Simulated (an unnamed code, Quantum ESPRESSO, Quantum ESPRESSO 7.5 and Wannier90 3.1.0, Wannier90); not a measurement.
# straight Re chain, spacing 2.25 Å: Wannier functions and conductance

Wanted: localised orbitals and the quantum conductance of this wire: straight Re chain, spacing 2.25 Å.

Calculated with Quantum ESPRESSO 7.5 and Wannier90 3.1.0; plane-wave DFT, PBEsol, GBRV ultrasoft pseudopotentials (cross-check by the unnamed code with PAW datasets).

## (1) Starting point

The cell holds 1 atom: 1 Re. Cell: a = 8.000 Å, b = 8.000 Å, c = 2.250 Å, α = 90.0°, β = 90.0°, γ = 90.0°. Vacuum lies along a and b. The structure's axis is c.

Coordinates:

```cif
data_structure
_symmetry_space_group_name_H-M 'P 1'
_symmetry_Int_Tables_number 1
_cell_length_a 8.0000
_cell_length_b 8.0000
_cell_length_c 2.2500
_cell_angle_alpha 90.000
_cell_angle_beta 90.000
_cell_angle_gamma 90.000
_cell_volume 144.00
loop_
_atom_site_label
_atom_site_type_symbol
_atom_site_fract_x
_atom_site_fract_y
_atom_site_fract_z
_atom_site_occupancy
Re1 Re 0.00000 0.00000 0.00000 1
```

## (2) Ground state

Contents of scf.in:

```
&control
  prefix = 'scf'
  outdir = './out'
  pseudo_dir = './pseudo'
  calculation = 'scf'
  tprnfor = .true.
/
&system
  ibrav = 0
  nat = 1
  ntyp = 1
  ecutwfc = 34
  ecutrho = 170
  occupations = 'smearing'
  smearing = 'mv'
  degauss = 0.005
/
&electrons
  conv_thr = 1e-07
  mixing_beta = 0.4
  electron_maxstep = 120
  mixing_mode = 'local-TF'
/
ATOMIC_SPECIES
  Re  186.2070  re_pbesol_v1.2.uspp.F.UPF
CELL_PARAMETERS angstrom
  8.00000000000000 0.00000000000000 0.00000000000000
  0.00000000000000 8.00000000000000 0.00000000000000
  0.00000000000000 0.00000000000000 2.25000000000000
ATOMIC_POSITIONS crystal
  Re  0.000000000000 0.000000000000 0.000000000000
K_POINTS automatic
  1 1 32 0 0 0
```

Launch:

```console
> OMP_NUM_THREADS=1 mpirun -n 4 pw.x -nk 2 -in scf.in > scf.out
```

Output:

```text
Program PWSCF v.7.5 starts
[citation notice left out]

     Parallel version (MPI & OpenMP), running on       4 processor cores
     Number of MPI processes:                 4
     Threads/MPI process:                     1

     MPI processes distributed on     1 nodes
[...]
Current dimensions of program PWSCF are:
     Max number of different atomic species (ntypx) = 10
     Max number of k-points (npk) =  40000
     Max angular momentum in pseudopotentials (lmaxx) =  4
     Message from routine setup:
     using ibrav=0 with symmetry is DISCOURAGED, use correct ibrav instead

     K-points division:     npool     =       2
     R & G space division:  proc/nbgrp/npool/nimage =       2
     Subspace diagonalization in iterative solution of the eigenvalue problem:
     a serial algorithm will be used

     Parallelization info
     --------------------
     sticks:   dense  smooth     PW     G-vecs:    dense   smooth      PW
     Min        1546    1234    388                18166    12973    2332
     Max        1547    1235    389                18167    12974    2333
     Sum        3093    2469    777                36333    25947    4665

     Using Slab Decomposition

     bravais-lattice index     =            0
     lattice parameter (alat)  =      15.1178  a.u.
     unit-cell volume          =     971.7602 (a.u.)^3
     number of atoms/cell      =            1
     number of atomic types    =            1
     number of electrons       =        15.00
     number of Kohn-Sham states=           12
     kinetic-energy cutoff     =      34.0000  Ry
     charge density cutoff     =     170.0000  Ry
     scf convergence threshold =      1.0E-07
     mixing beta               =       0.4000
     number of iterations used =            8  local-TF  mixing
     Exchange-correlation= SLA  PW   PSX  PSC
                           (   1   4  10   8   0   0   0)

     celldm(1)=  15.117809  celldm(2)=   0.000000  celldm(3)=   0.000000
     celldm(4)=   0.000000  celldm(5)=   0.000000  celldm(6)=   0.000000

     crystal axes: (cart. coord. in units of alat)
               a(1) = (   1.000000   0.000000   0.000000 )
               a(2) = (   0.000000   1.000000   0.000000 )
               a(3) = (   0.000000   0.000000   0.281250 )

     reciprocal axes: (cart. coord. in units 2 pi/alat)
               b(1) = (  1.000000  0.000000  0.000000 )
               b(2) = (  0.000000  1.000000  0.000000 )
               b(3) = (  0.000000  0.000000  3.555556 )

     PseudoPot. # 1 for Re read from file:
     ./pseudo/re_pbesol_v1.2.uspp.F.UPF
     Pseudo is Ultrasoft + core correction, Zval = 15.0
     Generated by new atomic code, or converted to UPF format
     Using radial grid of  981 points,  8 beta functions with:
                l(1) =   0
                l(2) =   0
                l(3) =   1
                l(4) =   1
                l(5) =   2
                l(6) =   2
                l(7) =   3
                l(8) =   3
     Q(r) pseudized with  8 coefficients,  rinner =    1.150   1.150   1.150
                                                       1.150   1.150   1.150
                                                       1.150

     atomic species   valence    mass     pseudopotential
     Re               15.00   186.20700     Re( 1.00)

     16 Sym. Ops., with inversion, found

   Cartesian axes

     site n.     atom                  positions (alat units)
         1        Re     tau(   1) = (   0.0000000   0.0000000   0.0000000  )

     number of k points=    17  Marzari-Vanderbilt smearing, width (Ry)=  0.0050
                       cart. coord. in units 2pi/alat
        k(    1) = (   0.0000000   0.0000000   0.0000000), wk =   0.0625000
        k(    2) = (   0.0000000   0.0000000   0.1111111), wk =   0.1250000
        k(    3) = (   0.0000000   0.0000000   0.2222222), wk =   0.1250000
        k(    4) = (   0.0000000   0.0000000   0.3333333), wk =   0.1250000
        k(    5) = (   0.0000000   0.0000000   0.4444444), wk =   0.1250000
        k(    6) = (   0.0000000   0.0000000   0.5555556), wk =   0.1250000
        k(    7) = (   0.0000000   0.0000000   0.6666667), wk =   0.1250000
        k(    8) = (   0.0000000   0.0000000   0.7777778), wk =   0.1250000
        k(    9) = (   0.0000000   0.0000000   0.8888889), wk =   0.1250000
        k(   10) = (   0.0000000   0.0000000   1.0000000), wk =   0.1250000
[...]
k(   17) = (   0.0000000   0.0000000  -1.7777778), wk =   0.0625000

     Dense  grid:    36333 G-vectors     FFT dimensions: (  64,  64,  18)

     Smooth grid:    25947 G-vectors     FFT dimensions: (  60,  60,  15)

     Estimated max dynamical RAM per process >      93.54 MB

     Estimated total dynamical RAM >     365.29 MB

     Initial potential from superposition of free atoms

     starting charge      14.5000, renormalised to      15.0000

     negative rho (up, down):  1.438E-01 0.000E+00
     Starting wfcs are   13 randomized atomic wfcs

     total cpu time spent up to now is        1.0 secs

     per-process dynamical memory:    21.8 Mb

     Self-consistent Calculation

     iteration #  1     ecut=    34.00 Ry     beta= 0.40
     Davidson diagonalization with overlap
     ethr =  1.00E-02,  avg # of iterations =  2.4

     Threshold (ethr) on eigenvalues was too large:
     Diagonalizing with lowered threshold

     Davidson diagonalization with overlap
     ethr =  9.61E-04,  avg # of iterations =  1.0

     negative rho (up, down):  1.405E-01 0.000E+00

     total cpu time spent up to now is        1.7 secs

     total energy              =    -189.96709281 Ry
     estimated scf accuracy    <       0.16135048 Ry

     iteration #  2     ecut=    34.00 Ry     beta= 0.40
[...]
negative rho (up, down):  1.400E-01 0.000E+00

[...]
total energy              =    -189.92263660 Ry
     estimated scf accuracy    <       0.07766130 Ry

     iteration #  3     ecut=    34.00 Ry     beta= 0.40
[...]
negative rho (up, down):  1.388E-01 0.000E+00

[...]
total energy              =    -189.94381749 Ry
     estimated scf accuracy    <       0.00774762 Ry

     iteration #  4     ecut=    34.00 Ry     beta= 0.40
[...]
negative rho (up, down):  1.372E-01 0.000E+00

[...]
total energy              =    -189.94391245 Ry
     estimated scf accuracy    <       0.00156847 Ry

     iteration #  5     ecut=    34.00 Ry     beta= 0.40
[...]
negative rho (up, down):  1.355E-01 0.000E+00

[...]
total energy              =    -189.94388773 Ry
     estimated scf accuracy    <       0.00035581 Ry

     iteration #  6     ecut=    34.00 Ry     beta= 0.40
[...]
negative rho (up, down):  1.333E-01 0.000E+00

[...]
total energy              =    -189.94390583 Ry
     estimated scf accuracy    <       0.00018792 Ry

     iteration #  7     ecut=    34.00 Ry     beta= 0.40
[...]
negative rho (up, down):  1.316E-01 0.000E+00

[...]
total energy              =    -189.94374159 Ry
     estimated scf accuracy    <       0.00028967 Ry

     iteration #  8     ecut=    34.00 Ry     beta= 0.40
[...]
negative rho (up, down):  1.317E-01 0.000E+00

[...]
total energy              =    -189.94381677 Ry
     estimated scf accuracy    <       0.00002670 Ry

     iteration #  9     ecut=    34.00 Ry     beta= 0.40
[...]
negative rho (up, down):  1.317E-01 0.000E+00

[...]
total energy              =    -189.94380926 Ry
     estimated scf accuracy    <       0.00001686 Ry

     iteration # 10     ecut=    34.00 Ry     beta= 0.40
[...]
negative rho (up, down):  1.317E-01 0.000E+00

[...]
total energy              =    -189.94381368 Ry
     estimated scf accuracy    <       0.00000150 Ry

     iteration # 11     ecut=    34.00 Ry     beta= 0.40
[...]
negative rho (up, down):  1.317E-01 0.000E+00

[...]
total energy              =    -189.94381383 Ry
     estimated scf accuracy    <       0.00000024 Ry

     iteration # 12     ecut=    34.00 Ry     beta= 0.40
[...]
negative rho (up, down):  1.317E-01 0.000E+00

[...]
End of self-consistent calculation

          k = 0.0000 0.0000 0.0000 (  3219 PWs)   bands (ev):

   -81.9948 -43.8089 -43.8089 -42.0271  -8.1807  -4.4117  -3.2388  -3.2315
     0.2364   0.2364   2.6674   2.6674

          k = 0.0000 0.0000 0.1111 (  3199 PWs)   bands (ev):

   -81.9909 -43.8046 -43.8046 -42.0670  -8.0750  -4.3861  -3.2215  -3.2143
     0.1763   0.1763   2.6241   2.6241

          k = 0.0000 0.0000 0.2222 (  3220 PWs)   bands (ev):

   -81.9794 -43.7924 -43.7924 -42.1843  -7.7611  -4.3093  -3.1699  -3.1629
    -0.0166  -0.0166   2.5365   2.5365

          k = 0.0000 0.0000 0.3333 (  3244 PWs)   bands (ev):

   -81.9608 -43.7723 -43.7723 -42.3724  -7.2481  -4.1817  -3.0850  -3.0783
    -0.3600  -0.3600   2.4879   2.4879

          k = 0.0000 0.0000 0.4444 (  3240 PWs)   bands (ev):

   -81.9357 -43.7449 -43.7449 -42.6199  -6.5506  -4.0032  -2.9685  -2.9621
    -0.8426  -0.8426   2.5322   2.5322

          k = 0.0000 0.0000 0.5556 (  3244 PWs)   bands (ev):

   -81.9050 -43.7115 -43.7115 -42.9139  -5.6892  -3.7735  -2.8228  -2.8169
    -1.4222  -1.4222   2.6775   2.6775

[...]
the Fermi energy is    -2.0516 ev

!    total energy              =    -189.94381388 Ry
     estimated scf accuracy    <       0.00000001 Ry
     smearing contrib. (-TS)   =      -0.00040215 Ry
     internal energy E=F+TS    =    -189.94341173 Ry

     The total energy is F=E-TS. E is the sum of the following terms:
     one-electron contribution =    -234.45469038 Ry
     hartree contribution      =     113.11643783 Ry
     xc contribution           =     -51.88812127 Ry
     ewald contribution        =     -16.71703792 Ry

     convergence has been achieved in  12 iterations

     negative rho (up, down):  1.317E-01 0.000E+00

     Forces acting on atoms (cartesian axes, Ry/au):

     atom    1 type  1   force =     0.00000000    0.00000000    0.00000000

     Total force =     0.000000     Total SCF correction =     0.000000

[...]
=------------------------------------------------------------------------------=
   JOB DONE.
=------------------------------------------------------------------------------=
```

Run time: 8 s. Hardware: 4 MPI ranks of Intel Xeon Platinum 8488C (Sapphire Rapids), shared host; peak memory 0.55 GiB.

This step gave:

* free energy: -2584.3172 eV
* Fermi energy: -2.052 eV

The program's own clock; routines nest. Time by routine:

| routine | wall time (s) | calls |
| --- | --- | --- |
| PWSCF | 7.23 | 1 |
| electrons | 6.06 | 1 |
| c_bands | 1.98 | 13 |
| sum_band | 1.82 | 13 |
| cegterg | 1.69 | 117 |
| h_psi | 1.43 | 323 |
| fftw | 1.42 | 7910 |
| newd | 1.4 | 13 |
| vloc_psi | 1.29 | 323 |
| init_run | 0.87 | 1 |
| mix_rho | 0.81 | 13 |
| ffts | 0.64 | 1369 |
| potinit | 0.31 | 1 |
| hinit0 | 0.3 | 1 |

The run needed 12 iterations to bring the estimated error under 1e-07 Ry.

## (3) Full uniform mesh without symmetry

Wannier90 needs the states on a whole uniform mesh, listed point by point, without symmetry.

Contents of nscf.in:

```
&control
  prefix = 'nscf'
  outdir = './out'
  pseudo_dir = './pseudo'
  calculation = 'nscf'
/
&system
  ibrav = 0
  nat = 1
  ntyp = 1
  ecutwfc = 34
  ecutrho = 170
  occupations = 'smearing'
  smearing = 'mv'
  degauss = 0.005
  nosym = .true.
  noinv = .true.
  nbnd = 36
/
&electrons
  conv_thr = 1e-08
  mixing_beta = 0.4
  electron_maxstep = 120
  mixing_mode = 'local-TF'
  diago_full_acc = .true.
/
ATOMIC_SPECIES
  Re  186.2070  re_pbesol_v1.2.uspp.F.UPF
CELL_PARAMETERS angstrom
  8.00000000000000 0.00000000000000 0.00000000000000
  0.00000000000000 8.00000000000000 0.00000000000000
  0.00000000000000 0.00000000000000 2.25000000000000
ATOMIC_POSITIONS crystal
  Re  0.000000000000 0.000000000000 0.000000000000
K_POINTS crystal
16
  0.0000000000 0.0000000000 0.0000000000 0.0625
  0.0000000000 0.0000000000 0.0625000000 0.0625
  0.0000000000 0.0000000000 0.1250000000 0.0625
  0.0000000000 0.0000000000 0.1875000000 0.0625
  0.0000000000 0.0000000000 0.2500000000 0.0625
  0.0000000000 0.0000000000 0.3125000000 0.0625
  0.0000000000 0.0000000000 0.3750000000 0.0625
  0.0000000000 0.0000000000 0.4375000000 0.0625
  0.0000000000 0.0000000000 0.5000000000 0.0625
  0.0000000000 0.0000000000 0.5625000000 0.0625
  0.0000000000 0.0000000000 0.6250000000 0.0625
  0.0000000000 0.0000000000 0.6875000000 0.0625
  0.0000000000 0.0000000000 0.7500000000 0.0625
  0.0000000000 0.0000000000 0.8125000000 0.0625
  0.0000000000 0.0000000000 0.8750000000 0.0625
  0.0000000000 0.0000000000 0.9375000000 0.0625
```

Launch:

```console
> cp -r out/scf.save out/nscf.save
> cp out/scf.xml out/nscf.xml
> OMP_NUM_THREADS=1 mpirun -n 4 pw.x -nk 1 -in nscf.in > nscf.out
```

Output:

```text
[banner, memory and clock lines left out]
Program PWSCF v.7.5 starts
[citation notice left out]

[...]
bravais-lattice index     =            0
     lattice parameter (alat)  =      15.1178  a.u.
     unit-cell volume          =     971.7602 (a.u.)^3
     number of atoms/cell      =            1
     number of atomic types    =            1
     number of electrons       =        15.00
     number of Kohn-Sham states=           36
     kinetic-energy cutoff     =      34.0000  Ry
     charge density cutoff     =     170.0000  Ry
     Exchange-correlation= SLA  PW   PSX  PSC
                           (   1   4  10   8   0   0   0)

[...]
PseudoPot. # 1 for Re read from file:
     ./pseudo/re_pbesol_v1.2.uspp.F.UPF
     Pseudo is Ultrasoft + core correction, Zval = 15.0
     Generated by new atomic code, or converted to UPF format
     Using radial grid of  981 points,  8 beta functions with:
                l(1) =   0
                l(2) =   0
                l(3) =   1
                l(4) =   1
                l(5) =   2
                l(6) =   2
                l(7) =   3
                l(8) =   3
     Q(r) pseudized with  8 coefficients,  rinner =    1.150   1.150   1.150
                                                       1.150   1.150   1.150
                                                       1.150

     atomic species   valence    mass     pseudopotential
     Re               15.00   186.20700     Re( 1.00)

     No symmetry found

[...]
number of k points=    16  Marzari-Vanderbilt smearing, width (Ry)=  0.0050
[...]
Dense  grid:    36333 G-vectors     FFT dimensions: (  64,  64,  18)

     Smooth grid:    25947 G-vectors     FFT dimensions: (  60,  60,  15)

     The potential is recalculated from file :
     ./out/nscf.save/charge-density

     negative rho (up, down):  1.317E-01 0.000E+00
     Starting wfcs are   13 randomized atomic wfcs +   23 random wfcs

     Band Structure Calculation
     Davidson diagonalization with overlap

     ethr =  6.67E-11,  avg # of iterations = 38.1

     End of band structure calculation

          k = 0.0000 0.0000 0.0000 (  3219 PWs)   bands (ev):

   -81.9944 -43.8082 -43.8082 -42.0273  -8.1809  -4.4115  -3.2383  -3.2310
     0.2366   0.2366   2.5311   2.6676   2.6676   3.7870   5.2135   5.2135
     5.7596   5.8684   8.5455   8.5455  10.1066  10.4622  11.0648  11.0648
    12.4941  12.7192  12.7192  12.8660  12.8863  13.2841  18.0017  18.0017
    18.6197  18.6197  19.2569  20.1746

          k = 0.0000 0.0000 0.2222 (  3220 PWs)   bands (ev):

   -81.9791 -43.7917 -43.7917 -42.1845  -7.7613  -4.3091  -3.1694  -3.1624
    -0.0164  -0.0164   2.5366   2.5366   2.6447   3.8964   5.3902   5.3902
     5.8617   5.9826   8.7782   8.7782  10.2162  10.5507  11.2333  11.2333
    12.6101  12.8516  12.8516  12.9699  12.9747  13.3903  18.2076  18.2076
    18.8941  18.8941  19.3706  20.2437

[...]
the Fermi energy is    -2.0739 ev
     (compare with:    -2.0516 eV, computed in scf)

[...]
```

Run time: 6.6 s. Hardware: 4 MPI ranks; peak memory 0.23 GiB; 25 s of CPU time.

This step gave:

| Item | Value |
| --- | --- |
| Fermi energy | -2.074 eV |

The program's own clock; routines nest. Time by routine:

| routine | wall time (s) | calls |
| --- | --- | --- |
| PWSCF | 5.73 | 1 |
| electrons | 4.85 | 1 |
| c_bands | 4.85 | 1 |
| cegterg | 4.64 | 40 |
| h_psi | 2.79 | 666 |
| vloc_psi | 2.57 | 666 |
| fftw | 2.35 | 22964 |
| cdiaghg | 0.77 | 626 |
| init_run | 0.7 | 1 |
| potinit | 0.3 | 1 |
| hinit0 | 0.28 | 1 |
| ffts | 0.28 | 1 |
| interpolate | 0.28 | 1 |
| fft | 0.24 | 13 |

## (4) Neighbour list from wannier90 -pp, with dis_win_max − E_F = 9.0

A first try, with customary settings: the .win file sets projections and windows, and states in the frozen window are kept exactly.

Contents of wan_try.win:

```
num_wann = 9
num_bands = 36
num_iter = 200
num_print_cycles = 20
conv_tol = 1e-8
conv_window = 5
guiding_centres = true
dis_num_iter = 1500
dis_conv_tol = 1e-8
dis_win_min = -13.0516
dis_win_max = 6.9484
dis_froz_max = -0.5516
search_shells = 120
fermi_energy = -2.0516

transport = true
transport_mode = bulk
one_dim_axis = z
dist_cutoff = 17.9
dist_cutoff_mode = one_dim
tran_win_min = -4.0
tran_win_max = 2.0
tran_energy_step = 0.02

bands_plot = true
bands_num_points = 96
begin kpoint_path
G 0.0 0.0 0.0 Z 0.0 0.0 0.5
end kpoint_path

begin projections
Re:s;p;d
end projections

begin unit_cell_cart
ang
  8.0000000000 0.0000000000 0.0000000000
  0.0000000000 8.0000000000 0.0000000000
  0.0000000000 0.0000000000 2.2500000000
end unit_cell_cart

begin atoms_frac
  Re 0.0000000000 0.0000000000 0.0000000000
end atoms_frac

mp_grid = 1 1 16
begin kpoints
  0.0 0.0 0.0000000000
  0.0 0.0 0.0625000000
  0.0 0.0 0.1250000000
  0.0 0.0 0.1875000000
  0.0 0.0 0.2500000000
  0.0 0.0 0.3125000000
  0.0 0.0 0.3750000000
  0.0 0.0 0.4375000000
  0.0 0.0 0.5000000000
  0.0 0.0 0.5625000000
  0.0 0.0 0.6250000000
  0.0 0.0 0.6875000000
  0.0 0.0 0.7500000000
  0.0 0.0 0.8125000000
  0.0 0.0 0.8750000000
  0.0 0.0 0.9375000000
end kpoints
```

Launch:

```console
> OMP_NUM_THREADS=1 wannier90.x -pp wan_try > wan_try.pp.log
```

## (5) Overlaps and projections

The same post-processing, on the changed run.

Contents of wan_try.p2w.in:

```
&inputpp
  prefix = 'nscf'
  outdir = './out'
  seedname = 'wan_try'
  write_mmn = .true.
  write_amn = .true.
  write_unk = .false.
/
```

Launch:

```console
> OMP_NUM_THREADS=1 mpirun -n 4 pw2wannier90.x -in wan_try.p2w.in > wan_try.p2w.out
```

Elapsed: 3.4 s, on 4 MPI ranks; peak memory 0.21 GiB; 12 s of CPU time.

[end of part 1 of 6]

[Logs are printed without paths, hosts, clocks, repeated set-up lines and the standing remarks that a program may print on its own settings, such as how far it seeks lower states.]

[Hosts, paths, dates, database ids (printed as entryN), source tags and the programs' standing remarks are cut or masked in the printed files.]

[Maps of the electrostatic potential energy from the unnamed code leave out the sawtooth potential of an applied field or a dipole correction, so their vacuum need not be flat; planar profiles and work functions include it.]
